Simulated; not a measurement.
# Hf(0001) + 1 layer Zr(0001) / 4.0 Å vacuum / Hf(0001): current against voltage, part 2 of 2

Wanted: I(V), the biased transmission and the potential profile of Hf(0001) + 1 layer Zr(0001) / 4.0 Å vacuum / Hf(0001).

unnamed code; plane-wave DFT, PBE, PAW files; density and current solved under bias between two reservoirs (Landauer), atoms on ideal sites; PAW set soft_1.

So far. Step 2 (Current against voltage): The biased cycles converged, and the potential of a lead differs from one period to the next by at most 134 meV, more than the few hundredths of an eV wanted.

### Step 3. Slope of the curve

This step: plane-wave DFT, PBE, PAW files; density and current solved under bias between two reservoirs (Landauer), differences of the sweep; PAW set soft_1.

dI/dV by differences against bias:

```
bias (V)  dI/dV by differences (G0 a cell)
  -0.750                            0.0722
  -0.250                            0.0676
   0.250                            0.0657
   0.750                            0.0642
```

Rectification, by row:

```
|V| (V)  I(+V) / |I(-V)|
    0.5           0.9718
      1           0.9286
```

### Step 4. The same junction, with changed settings

A repeat with a changed input, to see how far the result depends on it.

This step: plane-wave DFT, PBE, PAW files; density and current solved under bias between two reservoirs (Landauer), atoms on ideal sites; changed: hamiltonian.pseudopotentials = {"kind": "nc", "accuracy": "standard"}.

input.yaml reads:

```yaml
crystal:
  lattice:
    - [3.1967, 0.0, 0.0]
    - [-1.59835, 2.7684234083, 0.0]
    - [0.0, 0.0, 66.0999751343]
  atoms:
    - { symbol: Hf, position: [0.3333333333, 0.6666666667, 0.1059001911] }
    - { symbol: Hf, position: [0.6666666667, 0.3333333333, 0.1441589045] }
    - { symbol: Hf, position: [0.3333333333, 0.6666666667, 0.1824176178] }
    - { symbol: Hf, position: [0.6666666667, 0.3333333333, 0.2206763311] }
    - { symbol: Hf, position: [0.3333333333, 0.6666666667, 0.2589350445] }
    - { symbol: Hf, position: [0.6666666667, 0.3333333333, 0.2971937578] }
    - { symbol: Hf, position: [0.3333333333, 0.6666666667, 0.3354524711] }
    - { symbol: Hf, position: [0.6666666667, 0.3333333333, 0.3737111845] }
    - { symbol: Hf, position: [0.3333333333, 0.6666666667, 0.4119698978] }
    - { symbol: Hf, position: [0.6666666667, 0.3333333333, 0.4502286111] }
    - { symbol: Zr, position: [0.3333333333, 0.6666666667, 0.4892569939] }
    - { symbol: Hf, position: [0.3333333333, 0.6666666667, 0.5497713889] }
    - { symbol: Hf, position: [0.6666666667, 0.3333333333, 0.5880301022] }
    - { symbol: Hf, position: [0.3333333333, 0.6666666667, 0.6262888155] }
    - { symbol: Hf, position: [0.6666666667, 0.3333333333, 0.6645475289] }
    - { symbol: Hf, position: [0.3333333333, 0.6666666667, 0.7028062422] }
    - { symbol: Hf, position: [0.6666666667, 0.3333333333, 0.7410649555] }
    - { symbol: Hf, position: [0.3333333333, 0.6666666667, 0.7793236689] }
    - { symbol: Hf, position: [0.6666666667, 0.3333333333, 0.8175823822] }
    - { symbol: Hf, position: [0.3333333333, 0.6666666667, 0.8558410955] }
    - { symbol: Hf, position: [0.6666666667, 0.3333333333, 0.8940998089] }
kpoints:
  mp_grid: { grid: [7, 7, 1] }
hamiltonian:
  xc: pbe
  pseudopotentials: { kind: nc, accuracy: standard }
scf:
  occupations: { method: fermi_dirac, width: 0.1 }
  max_iter: 80
output:
  current_voltage:
    leads: [[4, 6], [15, 17]]
    bias: [0.5, -0.5, 1.0, -1.0]
    kmesh: [20, 20]
    de: 0.036
    electrode_ends: [10, 11]
  write_potential: true
  write_density: true
  volumetric_format: npy
```

Launch:

```console
$ dft run input.yaml --threads 4 --pin off --max-ram 15360MiB --backend cpu --events-out ev --progress --plain --runs-dir out
```

Numbers of over 12 decimals in the logs are rounded to 6 here.

The program printed:

```text
Engine: dft, aarch64-unknown-linux-gnu
Pseudopotentials: kind: nc
Pseudopotential: Hf, nc, valence charge 12, recommended cutoff 789.130201 eV (normal), Hf.nc.paw (PseudoDojo's, or run here from an input of PseudoDojo's; its table is named by hamiltonian.pseudopotentials.accuracy)
Pseudopotential: Zr, nc, valence charge 12, recommended cutoff 897.975746 eV (normal), Zr.nc.paw (PseudoDojo's, or run here from an input of PseudoDojo's; its table is named by hamiltonian.pseudopotentials.accuracy)
Functional definition: PBE
  parameter kappa = 0.804
  parameter beta = 0.066725
  exchange = pbe_x(kappa = kappa, mu = beta*pi^2/3)
  correlation = pbe_c(beta = beta)
Crystal: 21 atoms, lattice volume = 584.973 Å³
Basis set: ecut = 897.975746 eV, 35765 PW (Γ)
Bands: 152, of which v1, the nominal top of the filled ones, is band 126 counted from 1 (125 counted from 0)
Symmetry: 6 space group operations
Space group: P3m1 (ITA 156), of the structure as read, at distance tolerance 8.4e-5 Å
k-points: 8 of 49 (time reversal used)
Non-local potential: Hf, projectors of the file, l = 0: 2, l = 1: 2, l = 2: 2, l = 3: 2
Non-local potential: Zr, projectors of the file, l = 0: 2, l = 1: 2, l = 2: 2
Initial density: superposition of atomic densities (neutral atoms: chi_scale 0, normalization atom)
Initial wavefunctions: pseudopotential atomic-orbital guess
Functional: x = pbe(κ = 0.804, μ = 0.219515), c = pbe(β = 0.066725)
SCF iter   1: F=—  HF=-32081.565990 eV  |F-HF|=—  |Δ(HF+E_count)|=         —  Δρ=3.47e-2  dr2=2.38e2  ethr=3.10e-3  ⟨swp⟩=11.2  Hψ=5603  notcnv=0
preconditioner: auto → LDOS  [metal: Δε(μ)=0.017 eV  Ē_g=3.156 eV  σ=0.100 eV  W_gap=0.04  n_scr=138 (ndim 8)  ℏωp=14.1 eV  f_vac=0.151  D(μ)=25.60/eV (n_scr^D=268)  β→1.0]
SCF iter   2: F=—  HF=-32079.155401 eV  |F-HF|=—  |Δ(HF+E_count)|=    2.41e0  Δρ=2.20e-2  dr2=3.86e2  ethr=3.10e-3  ⟨swp⟩=7.1  Hψ=4011  notcnv=0  defer=4
SCF iter   3: F=—  HF=-32076.766292 eV  |F-HF|=—  |Δ(HF+E_count)|=    2.39e0  Δρ=8.32e-3  dr2=8.84e0  ethr=3.10e-3  ⟨swp⟩=6.8  Hψ=2721  notcnv=0  defer=3
SCF iter   4: F=—  HF=-32076.554762 eV  |F-HF|=—  |Δ(HF+E_count)|=   2.12e-1  Δρ=2.06e-3  dr2=3.19e0  ethr=3.10e-3  ⟨swp⟩=1.9  Hψ=1411  notcnv=0  defer=1
SCF iter   5: F=—  HF=-32076.539119 eV  |F-HF|=—  |Δ(HF+E_count)|=   1.56e-2  Δρ=5.17e-4  dr2=1.96e-2  ethr=1.27e-3  ⟨swp⟩=3.2  Hψ=1665  notcnv=0  defer=3
SCF iter   6: F=—  HF=-32076.529210 eV  |F-HF|=—  |Δ(HF+E_count)|=   9.91e-3  Δρ=1.67e-4  dr2=8.97e-3  ethr=7.77e-6  ⟨swp⟩=3.4  Hψ=1898  notcnv=0  defer=4
SCF iter   7: F=—  HF=-32076.529267 eV  |F-HF|=—  |Δ(HF+E_count)|=   5.72e-5  Δρ=8.86e-5  dr2=4.12e-4  ethr=3.56e-6  ⟨swp⟩=1.8  Hψ=1317  notcnv=0
SCF iter   8: F=—  HF=-32076.529267 eV  |F-HF|=—  |Δ(HF+E_count)|=   9.77e-7  Δρ=4.22e-5  dr2=6.74e-5  ethr=1.64e-7  ⟨swp⟩=3.4  Hψ=2083  notcnv=0
SCF iter   9: F=—  HF=-32076.530993 eV  |F-HF|=—  |Δ(HF+E_count)|=   1.73e-3  Δρ=2.16e-5  dr2=3.17e-5  ethr=2.67e-8  ⟨swp⟩=2.8  Hψ=1620  notcnv=0
SCF iter  10: F=—  HF=-32076.530993 eV  |F-HF|=—  |Δ(HF+E_count)|=   5.32e-8  Δρ=6.06e-6  dr2=1.62e-6  ethr=1.26e-8  ⟨swp⟩=1.8  Hψ=1270  notcnv=0
SCF iter  11: F=-32076.530994 eV  HF=-32076.530994 eV  |F-HF|=6.30e-8  |Δ(HF+E_count)|=   2.98e-7  Δρ=1.94e-6  dr2=7.81e-8  ethr=3.97e-11  ⟨swp⟩=13.6  Hψ=7412  notcnv=0
SCF 1 converged in 11 iterations: F = -32076.530994 eV  dr2 = 7.81e-8
bias +0 V, iteration  1: dr2 1.33e-1 eV, mean Fermi level 10.9626 eV
bias +0 V, iteration  2: dr2 3.97e-3 eV, mean Fermi level 10.9623 eV
bias +0 V, iteration  3: dr2 1.63e-4 eV, mean Fermi level 10.9628 eV
bias +0 V, iteration  4: dr2 2.58e-5 eV, mean Fermi level 10.9631 eV
bias +0 V, iteration  5: dr2 1.99e-7 eV, mean Fermi level 10.9632 eV
bias +0 V, iteration  6: dr2 1.47e-8 eV, mean Fermi level 10.9632 eV
bias +0.5 V, iteration  1: dr2 3.64e2 eV, mean Fermi level 10.9155 eV
bias +0.5 V, iteration  2: dr2 5.50e0 eV, mean Fermi level 10.9585 eV
[...]
bias -1 V, iteration  7: dr2 3.30e-5 eV, mean Fermi level 10.9800 eV
bias -1 V, iteration  8: dr2 2.87e-6 eV, mean Fermi level 10.9799 eV
bias -1 V, iteration  9: dr2 1.88e-7 eV, mean Fermi level 10.9799 eV
bias -1 V, iteration 10: dr2 1.02e-8 eV, mean Fermi level 10.9799 eV
transmission: 247 of 2464 steps passed
transmission: 493 of 2464 steps passed
[...]
transmission: 2297 of 2552 steps passed
WARN: the run was ended behind the SCF: a stop after 2404 completed steps of the transmission. The result of record stands; what else was asked for is given out only as far as it was finished by then, or is formed of that. The run will not end as completed
SCF converged after 11 iterations
Free energy (F): -32076.530994 eV
Harris-Foulkes:  -32076.530994 eV  (|F-HF|=6.30e-8)
Internal energy: -32075.816921 eV  (E = F + TS)
E sigma→0 (E₀):  -32076.173957 eV
Entropy (-TS):   -0.714073 eV (-34.003 meV/atom)
Fermi energy:    10.968105 eV
--- Per-component energies (eV) ---
  E_band       = -3816.461768
  E_kinetic    = 8256.054510
  E_local      = -208064.996140  (includes V_loc(G=0)·N_el)
  E_nonlocal   = 1628.807272
  E_hartree    = 99771.104902
  E_xc         = -8022.914269
  E_vxc        = -5178.523074  (∫ρ·V_xc dr)
  E_ewald      = 74356.126805
  E_smearing   = -0.714073  (= −TS)
  E_closure    = 0.000000  (closes the sum)
  Σ components = -32076.530994   (vs F -32076.530994, Δ=0.00e0)
--- Band table (eV; the first three rows and the last of 8) ---
  k-point 0: bands = [... 122 lower, 11.8806, 11.9030, 11.9511, 11.9511, 11.9527, 11.9527, 11.9533, 11.9616, ... 22 higher]
  k-point 1: bands = [... 122 lower, 11.2255, 11.2728, 11.3173, 11.4018, 11.4099, 11.4508, 11.5248, 11.6036, ... 22 higher]
  k-point 2: bands = [... 122 lower, 10.4525, 10.4735, 10.6190, 10.8688, 10.8689, 11.2191, 11.2712, 11.3524, ... 22 higher]
  k-point 7: bands = [... 122 lower, 10.1425, 10.2782, 10.5366, 10.5996, 10.6201, 10.6952, 10.7517, 10.7818, ... 22 higher]
Error: SIGTERM received: cancelled by the caller after 2404 completed steps of the transmission, in an analysis behind the self-consistent cycle: that cycle's result was reported, and what else the deck asks for behind it is given out only as far as it was finished by then, or is formed of that: a resume of the run directory makes the rest
```

It took 1.7 h on 4 threads of Arm Neoverse V1, shared host; peak memory 7.5 GiB.

The run was cut off at the time limit after its SCF loop had closed; no result of it is taken.

The program's message: “Error: SIGTERM received: cancelled by the caller after 2404 completed steps of the transmission, in an analysis behind the self-consistent cycle: that cycle's result was reported, and what else the de …”

### Step 5. Summary of results

```yaml
conductance_at_0_v: 1.2e14 S/m²
current_density_at_minus_1_v: -6.12e13 A/m²
current_density_at_minus_0p5_v: -2.96e13 A/m²
current_density_at_0p5_v: 2.88e13 A/m²
current_density_at_1_v: 5.68e13 A/m²
voltage_drop_at_1_v: 0.814 V
```

What this shows: The junction passes 5.7e13 A/m² at 1 V and has a conductance of 1.2e14 S/m² at 0 V. With 0.14 G0 per surface cell the junction lies between tunnelling and contact. 81.4 % of the bias falls between the cuts in the two leads at 1 V, the rest at the reservoirs. From 0.5 to 1 V in size, I/V changes by a factor of 0.99 on the positive branch (near linear) and 1.0 on the negative one (near linear). The conductance at 0 V is 2.1 times I/V at 0.5 V: the 0 V transmission averaged over ±0.25 eV is 0.16; the step from there to 0.066 is the change of the transmission under bias. At ±1 V the two directions differ by 7.7 % (16 % on the half mesh), too little to show a rectification. The leads' potential fails to repeat by up to 134 meV, more than the few hundredths of an eV wanted. On every other k-point the current differs by up to 17 % (at 0.5 V), so the mesh isn't converged. Spin-orbit coupling is left out, which matters for Hf. Zr(0001) is compressed by 1.1 % in plane to fit Hf(0001).

[Logs are printed without paths, hosts, clocks, repeated set-up lines and the standing remarks that a program may print on its own settings, such as how far it seeks lower states.]

[Hosts, paths, dates, database ids (printed as entryN), source tags and the programs' standing remarks are cut or masked in the printed files.]
